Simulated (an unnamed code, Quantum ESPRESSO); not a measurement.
# Mo (Im-3m): electron–phonon coupling with Quantum ESPRESSO, part 2 of 4

Each step names its level of theory.

So far. Step 2 (Relaxing cell and atoms): The largest force is now zero by symmetry and the largest stress component 2.2e-4 GPa. Step 3 (Second program, ground state): With these potentials, mesh and smearing the cell is at -1.5 GPa, so it is not at its own rest, or the cutoff leaves a Pulay stress. The relaxed cell has a = 3.163 Å (conventional setting).

## Step 4: Phonons and couplings with ph.x: Fermi–Dirac smearing of 0.1 eV

Level of this step: DFT PBE, scalar-relativistic, plane waves, GBRV ultrasoft pseudopotentials (Quantum ESPRESSO).

ph.x gives each mode's frequency and linewidth; λ of a mode follows from Gaussian double-delta sums over the k mesh, here at four widths.

Contents of ph.in:

```
phonons and couplings
 &inputph
    prefix='x',
    outdir='./tmp',
    tr2_ph=1.0d-15,
    fildyn='x.dyn',
    fildvscf='dvscf',
    ldisp=.true.,
    nq1=3,
    nq2=3,
    nq3=3,
    electron_phonon='simple',
    el_ph_ngauss=0,
    el_ph_sigma=0.00734986,
    el_ph_nsigma=4,
    alpha_mix(1)=0.5,
    amass(1)=95.95,
 /
```

On the command line:

```console
> OMP_NUM_THREADS=1 mpirun -n 4 ph.x -nk 4 -in ph.in > ph.x.log
```

The log of the run:

```text
[banner, memory and clock lines left out]
Program PHONON v.7.5

     ./tmp/x.save/

     IMPORTANT: XC functional enforced from input :
     Exchange-correlation= PBE
                           (   1   4   3   4   0   0   0)
     Any further DFT definition will be discarded
     Please, verify this is what you really want

     G-vector sticks info

     Reading collected, re-writing distributed wavefunctions in ./tmp/

     Dynamical matrices for ( 3, 3, 3)  uniform grid of q-points
     (   4 q-points):
       N         xq(1)         xq(2)         xq(3)
       1   0.000000000   0.000000000   0.000000000
       2   0.288675135   0.288675135   0.000000000
       3   0.577350269   0.288675135   0.288675135
       4  -0.000000000  -0.000000000   0.577350269

     Number and degeneracy of irreps per q-point
       N         xq(1)         xq(2)         xq(3)   N irreps
       1   0.000000000   0.000000000   0.000000000       1
        3
       2   0.288675135   0.288675135   0.000000000       3
     No degeneracy
       3   0.577350269   0.288675135   0.288675135       2
        1   2
       4  -0.000000000  -0.000000000   0.577350269       2
        1   2

     Saving dvscf to file. Distribute only q points, not irreducible representations.

     Calculation of q =    0.0000000   0.0000000   0.0000000

     phonons and couplings

     bravais-lattice index     =            0
     lattice parameter (alat)  =       5.1769  a.u.
     unit-cell volume          =     106.8023 (a.u.)^3
     number of atoms/cell      =            1
     number of atomic types    =            1
     kinetic-energy cut-off    =      45.0000  Ry
     charge density cut-off    =     360.0000  Ry
     convergence threshold     =      1.0E-15
     beta                      =       0.5000
     number of iterations used =            4
     Exchange-correlation= PBE
                           (   1   4   3   4   0   0   0)

     celldm(1)=    5.17687  celldm(2)=    0.00000  celldm(3)=    0.00000
     celldm(4)=    0.00000  celldm(5)=    0.00000  celldm(6)=    0.00000

     crystal axes: (cart. coord. in units of alat)
               a(1) = ( -0.5774  0.5774  0.5774 )
               a(2) = (  0.5774 -0.5774  0.5774 )
               a(3) = (  0.5774  0.5774 -0.5774 )

     reciprocal axes: (cart. coord. in units 2 pi/alat)
               b(1) = (  0.0000  0.8660  0.8660 )
               b(2) = (  0.8660  0.0000  0.8660 )
               b(3) = (  0.8660  0.8660  0.0000 )

     Atoms inside the unit cell:

     Cartesian axes

     site n.  atom      mass           positions (alat units)
        1  Mo     95.9500   tau(    1) = (    0.00000    0.00000    0.00000  )

     Computing dynamical matrix for
                    q = (   0.0000000   0.0000000   0.0000000 )

     49 Sym.Ops. (with q -> -q+G )

     G cutoff =  244.3868  (  12215 G-vectors)     FFT grid: ( 32, 32, 32)
     G cutoff =  122.1934  (   4321 G-vectors)  smooth grid: ( 24, 24, 24)

     number of k points=    72  Fermi-Dirac smearing, width (Ry)=  0.0073

     PseudoPot. # 1 for Mo read from file:
     ./pseudo/Mo.upf
     Pseudo is Ultrasoft + core correction, Zval = 14.0
     Using radial grid of  889 points,  6 beta functions with:
                l(1) =   0
                l(2) =   0
                l(3) =   1
                l(4) =   1
                l(5) =   2
                l(6) =   2
     Q(r) pseudized with  6 coefficients,  rinner =    1.000   1.000   1.000
                                                       1.000   1.000

     Mode symmetry, O_h (m-3m)  point group:

     Atomic displacements:
     There are    1 irreducible representations

     Representation     1      3 modes -  To be done

     Alpha used in Ewald sum =   2.8000

     Representation #   1 modes #   1   2   3

     Self-consistent Calculation

     Pert. #  1: Fermi energy shift (Ry) =     5.1699E-26    -3.1347E-37
     Pert. #  2: Fermi energy shift (Ry) =    -1.2925E-26     1.3792E-36
     Pert. #  3: Fermi energy shift (Ry) =     2.7600E-27     1.8024E-37

      thresh= 1.000E-02 alpha_mix =  0.500 |ddv_scf|^2 =  3.822E-06

     Pert. #  1: Fermi energy shift (Ry) =    -2.0680E-24     1.9592E-39
     Pert. #  2: Fermi energy shift (Ry) =    -2.4815E-24     5.8775E-39
     Pert. #  3: Fermi energy shift (Ry) =    -1.0221E-24     1.6377E-39

      thresh= 1.955E-04 alpha_mix =  0.500 |ddv_scf|^2 =  1.469E-07

     Pert. #  1: Fermi energy shift (Ry) =     8.6165E-27     0.0000E+00
     Pert. #  2: Fermi energy shift (Ry) =     3.4466E-26    -5.3877E-39
     Pert. #  3: Fermi energy shift (Ry) =    -1.0771E-26    -6.1530E-39

      thresh= 3.833E-05 alpha_mix =  0.500 |ddv_scf|^2 =  2.312E-09

     Pert. #  1: Fermi energy shift (Ry) =     4.3082E-27     6.1224E-41
     Pert. #  2: Fermi energy shift (Ry) =     1.3140E-25    -1.2245E-40
     Pert. #  3: Fermi energy shift (Ry) =    -8.8521E-27    -2.5637E-40

      thresh= 4.808E-06 alpha_mix =  0.500 |ddv_scf|^2 =  8.875E-12

     Pert. #  1: Fermi energy shift (Ry) =    -3.4466E-26     5.3571E-41
     Pert. #  2: Fermi energy shift (Ry) =     4.7391E-26    -6.8877E-41
     Pert. #  3: Fermi energy shift (Ry) =     1.0114E-25     4.9266E-41

      thresh= 2.979E-07 alpha_mix =  0.500 |ddv_scf|^2 =  7.764E-13

     Pert. #  1: Fermi energy shift (Ry) =     2.1541E-26     7.6530E-42
     Pert. #  2: Fermi energy shift (Ry) =    -1.3356E-25    -1.9132E-41
     Pert. #  3: Fermi energy shift (Ry) =    -4.7593E-26     4.3048E-42

      thresh= 8.812E-08 alpha_mix =  0.500 |ddv_scf|^2 =  2.962E-15

     Pert. #  1: Fermi energy shift (Ry) =     3.4466E-26     6.8877E-41
     Pert. #  2: Fermi energy shift (Ry) =     4.3082E-27     1.5306E-41
     Pert. #  3: Fermi energy shift (Ry) =    -9.1853E-26    -8.1313E-42

      thresh= 5.442E-09 alpha_mix =  0.500 |ddv_scf|^2 =  1.126E-17

     End of self-consistent calculation

     Convergence has been achieved

     Number of q in the star =    1
     List of q in the star:
          1   0.000000000   0.000000000   0.000000000

     Diagonalizing the dynamical matrix

     q = (    0.000000000   0.000000000   0.000000000 )

 **************************************************************************
     freq (    1) =       0.056800 [THz] =       1.894630 [cm-1]
     freq (    2) =       0.056800 [THz] =       1.894630 [cm-1]
     freq (    3) =       0.056800 [THz] =       1.894630 [cm-1]
 **************************************************************************

     Mode symmetry, O_h (m-3m)  point group:

     freq (   1-   3) =          1.9  [cm-1]   --> T_1u G_15  G_4- I

     Gaussian Broadening:   0.007 Ry, ngauss=   0
[...]
G-vector sticks info

     Title:
     phonons and couplings

     bravais-lattice index     =            0
     lattice parameter (alat)  =       5.1769  a.u.
     unit-cell volume          =     106.8023 (a.u.)^3
     number of atoms/cell      =            1
     number of atomic types    =            1
     number of electrons       =        14.00
     number of Kohn-Sham states=           14
     kinetic-energy cutoff     =      45.0000  Ry
     charge density cutoff     =     360.0000  Ry
     Exchange-correlation= PBE
                           (   1   4   3   4   0   0   0)

     celldm(1)=   5.176872  celldm(2)=   0.000000  celldm(3)=   0.000000
     celldm(4)=   0.000000  celldm(5)=   0.000000  celldm(6)=   0.000000

     crystal axes: (cart. coord. in units of alat)
               a(1) = (  -0.577350   0.577350   0.577350 )
               a(2) = (   0.577350  -0.577350   0.577350 )
               a(3) = (   0.577350   0.577350  -0.577350 )

     reciprocal axes: (cart. coord. in units 2 pi/alat)
               b(1) = (  0.000000  0.866025  0.866025 )
               b(2) = (  0.866025  0.000000  0.866025 )
               b(3) = (  0.866025  0.866025  0.000000 )

     PseudoPot. # 1 for Mo read from file:
     ./pseudo/Mo.upf
     Pseudo is Ultrasoft + core correction, Zval = 14.0
     Using radial grid of  889 points,  6 beta functions with:
[...]
l(5) =   2
                l(6) =   2
     Q(r) pseudized with  6 coefficients,  rinner =    1.000   1.000   1.000
                                                       1.000   1.000

     atomic species   valence    mass     pseudopotential
     Mo               14.00    95.95000     Mo( 1.00)

     48 Sym. Ops., with inversion, found

   Cartesian axes

     site n.     atom                  positions (alat units)
         1        Mo     tau(   1) = (   0.0000000   0.0000000   0.0000000  )

     number of k points=   588  Fermi-Dirac smearing, width (Ry)=  0.0073

     Number of k-points >= 100: set verbosity='high' to print them.

     Dense  grid:    12215 G-vectors     FFT dimensions: (  32,  32,  32)

     Smooth grid:     4321 G-vectors     FFT dimensions: (  24,  24,  24)

     The potential is recalculated from file :
     ./tmp/_ph0/x.q_4/x.save/charge-density

     Starting wfcs are   13 atomic +    1 random wfcs

     Band Structure Calculation
     Davidson diagonalization with overlap

     ethr =  7.14E-11,  avg # of iterations = 13.2

     End of band structure calculation

     Number of k-points >= 100: set verbosity='high' to print the bands.

     the Fermi energy is    21.0218 ev

     Writing config to output data dir ./tmp/_ph0/x.q_4/x.save/ :
     XML data file

     phonons and couplings

     bravais-lattice index     =            0
     lattice parameter (alat)  =       5.1769  a.u.
     unit-cell volume          =     106.8023 (a.u.)^3
     number of atoms/cell      =            1
     number of atomic types    =            1
     kinetic-energy cut-off    =      45.0000  Ry
     charge density cut-off    =     360.0000  Ry
     convergence threshold     =      1.0E-15
     beta                      =       0.5000
     number of iterations used =            4
     Exchange-correlation= PBE
                           (   1   4   3   4   0   0   0)

     celldm(1)=    5.17687  celldm(2)=    0.00000  celldm(3)=    0.00000
     celldm(4)=    0.00000  celldm(5)=    0.00000  celldm(6)=    0.00000

     crystal axes: (cart. coord. in units of alat)
               a(1) = ( -0.5774  0.5774  0.5774 )
               a(2) = (  0.5774 -0.5774  0.5774 )
               a(3) = (  0.5774  0.5774 -0.5774 )

     reciprocal axes: (cart. coord. in units 2 pi/alat)
               b(1) = (  0.0000  0.8660  0.8660 )
               b(2) = (  0.8660  0.0000  0.8660 )
               b(3) = (  0.8660  0.8660  0.0000 )

     Atoms inside the unit cell:

     Cartesian axes

     site n.  atom      mass           positions (alat units)
        1  Mo     95.9500   tau(    1) = (    0.00000    0.00000    0.00000  )

     Computing dynamical matrix for
                    q = (  -0.0000000  -0.0000000   0.5773503 )

      8 Sym.Ops. (no q -> -q+G )

     G cutoff =  244.3868  (  12215 G-vectors)     FFT grid: ( 32, 32, 32)
     G cutoff =  122.1934  (   4321 G-vectors)  smooth grid: ( 24, 24, 24)

     number of k points=   588  Fermi-Dirac smearing, width (Ry)=  0.0073

     PseudoPot. # 1 for Mo read from file:
     ./pseudo/Mo.upf
     Pseudo is Ultrasoft + core correction, Zval = 14.0
     Using radial grid of  889 points,  6 beta functions with:
                l(1) =   0
                l(2) =   0
                l(3) =   1
                l(4) =   1
                l(5) =   2
                l(6) =   2
     Q(r) pseudized with  6 coefficients,  rinner =    1.000   1.000   1.000
                                                       1.000   1.000

     Mode symmetry, C_4v (4mm)  point group:

     Atomic displacements:
     There are    2 irreducible representations

     Representation     1      1 modes -  To be done

     Representation     2      2 modes -  To be done

     Alpha used in Ewald sum =   2.8000

     Representation #   1 mode #   1

     Self-consistent Calculation

[...]
End of self-consistent calculation

     Convergence has been achieved

     Representation #   2 modes #   2   3

     Self-consistent Calculation

      thresh= 1.000E-02 alpha_mix =  0.500 |ddv_scf|^2 =  3.265E-05

      thresh= 5.714E-04 alpha_mix =  0.500 |ddv_scf|^2 =  9.989E-08

      thresh= 3.161E-05 alpha_mix =  0.500 |ddv_scf|^2 =  1.086E-08

      thresh= 1.042E-05 alpha_mix =  0.500 |ddv_scf|^2 =  3.169E-10

      thresh= 1.780E-06 alpha_mix =  0.500 |ddv_scf|^2 =  1.855E-12

      thresh= 1.362E-07 alpha_mix =  0.500 |ddv_scf|^2 =  5.813E-14

      thresh= 2.411E-08 alpha_mix =  0.500 |ddv_scf|^2 =  3.133E-15

      thresh= 5.597E-09 alpha_mix =  0.500 |ddv_scf|^2 =  4.099E-17

     End of self-consistent calculation

     Convergence has been achieved

     Number of q in the star =    6
     List of q in the star:
          1   0.000000000   0.000000000   0.577350269
          2   0.577350269   0.000000000   0.000000000
          3  -0.577350269  -0.000000000  -0.000000000
          4  -0.000000000   0.577350269  -0.000000000
          5   0.000000000  -0.577350269   0.000000000
          6  -0.000000000  -0.000000000  -0.577350269

     Diagonalizing the dynamical matrix

     q = (   -0.000000000  -0.000000000   0.577350269 )

 **************************************************************************
     freq (    1) =       5.441337 [THz] =     181.503477 [cm-1]
     freq (    2) =       5.441337 [THz] =     181.503477 [cm-1]
     freq (    3) =       7.717698 [THz] =     257.434707 [cm-1]
 **************************************************************************

     Mode symmetry, C_4v (4mm)  point group:

     freq (   1-   2) =        181.5  [cm-1]   --> E    G_5 D_5
     freq (   3-   3) =        257.4  [cm-1]   --> A_1  G_1 D_1

     Gaussian Broadening:   0.007 Ry, ngauss=   0
     DOS =  2.247768 states/spin/Ry/Unit Cell at Ef= 21.023756 eV
     double delta at Ef = 18.323335
[...]
Gaussian Broadening:   0.015 Ry, ngauss=   0
     DOS =  2.108264 states/spin/Ry/Unit Cell at Ef= 21.025349 eV
     double delta at Ef =  8.548859
[...]
lambda(    2)=  0.0905   gamma=    5.39 GHz
     lambda(    3)=  0.1648   gamma=   19.76 GHz

     Gaussian Broadening:   0.022 Ry, ngauss=   0
     DOS =  2.903784 states/spin/Ry/Unit Cell at Ef= 21.019722 eV
     double delta at Ef = 16.062791
     lambda(    1)=  0.2196   gamma=   18.03 GHz
     lambda(    2)=  0.2196   gamma=   18.03 GHz
     lambda(    3)=  0.1486   gamma=   24.54 GHz

     Gaussian Broadening:   0.029 Ry, ngauss=   0
     DOS =  3.622175 states/spin/Ry/Unit Cell at Ef= 21.015000 eV
     double delta at Ef = 29.593799
     lambda(    1)=  0.3177   gamma=   32.54 GHz
     lambda(    2)=  0.3177   gamma=   32.54 GHz
     lambda(    3)=  0.2039   gamma=   42.01 GHz
```

This step gave:

```yaml
highest_frequency_solved_or_plainly_interpolated: 257.4 cm⁻¹
omega_log_against_width: 28.84, 25.89, 24.6, 24.43 meV, at widths 0.1 to 0.4 eV
```

As ph.x prints them, no sum rule imposed; at the zone centre the sum is no linewidth. Double-delta sums:

```tsv
q1	q2	q3	star	mode	omega (meV)	lambda_q, sigma 0.1 eV	lambda_q, sigma 0.2 eV	lambda_q, sigma 0.3 eV	lambda_q, sigma 0.4 eV	half width at sigma 0.2 (meV)
0	0	0	1	1	0.2349	0	0	0	0	0
0	0	0	1	2	0.2349	0	0	0	0	0
0	0	0	1	3	0.2349	0	0	0	0	0
0	0	0.3333	12	1	17.86	1.00e-4	0.0265	0.0596	0.0782	0.004136
0	0	0.3333	12	2	20.32	1.00e-4	0.0265	0.0547	0.0719	0.005335
0	0	0.3333	12	3	28.24	0.0073	0.0811	0.1338	0.1319	0.03151
0	0.3333	0.3333	8	1	25.93	0.2303	0.0728	0.0426	0.0564	0.02382
0	0.3333	0.3333	8	2	27.91	0.1052	0.045	0.0579	0.0852	0.01708
0	0.3333	0.3333	8	3	27.91	0.1052	0.045	0.0579	0.0852	0.01708
0.3333	0.3333	-0.3333	6	1	22.5	3.00e-4	0.0905	0.2196	0.3177	0.02229
0.3333	0.3333	-0.3333	6	2	22.5	3.00e-4	0.0905	0.2196	0.3177	0.02229
0.3333	0.3333	-0.3333	6	3	31.92	0.4179	0.1648	0.1486	0.2039	0.08172
```

Mean over the q mesh without its centre; few wavevectors enter, so none of the widths can be taken as converged. Coupling constant λ, lambda against Gaussian width:

```tsv
Gaussian width (eV)	coupling constant λ, lambda
0.100	0.236
0.200	0.192
0.300	0.299
0.400	0.394
```

λ runs from 0.236 at 0.1 eV to 0.394 at 0.4 eV.

(Continued in part 3 of 4.)

[Logs are printed without paths, hosts, clocks, repeated set-up lines and the standing remarks that a program may print on its own settings, such as how far it seeks lower states.]

[Hosts, paths, dates, database ids (printed as entryN), source tags and the programs' standing remarks are cut or masked in the printed files.]
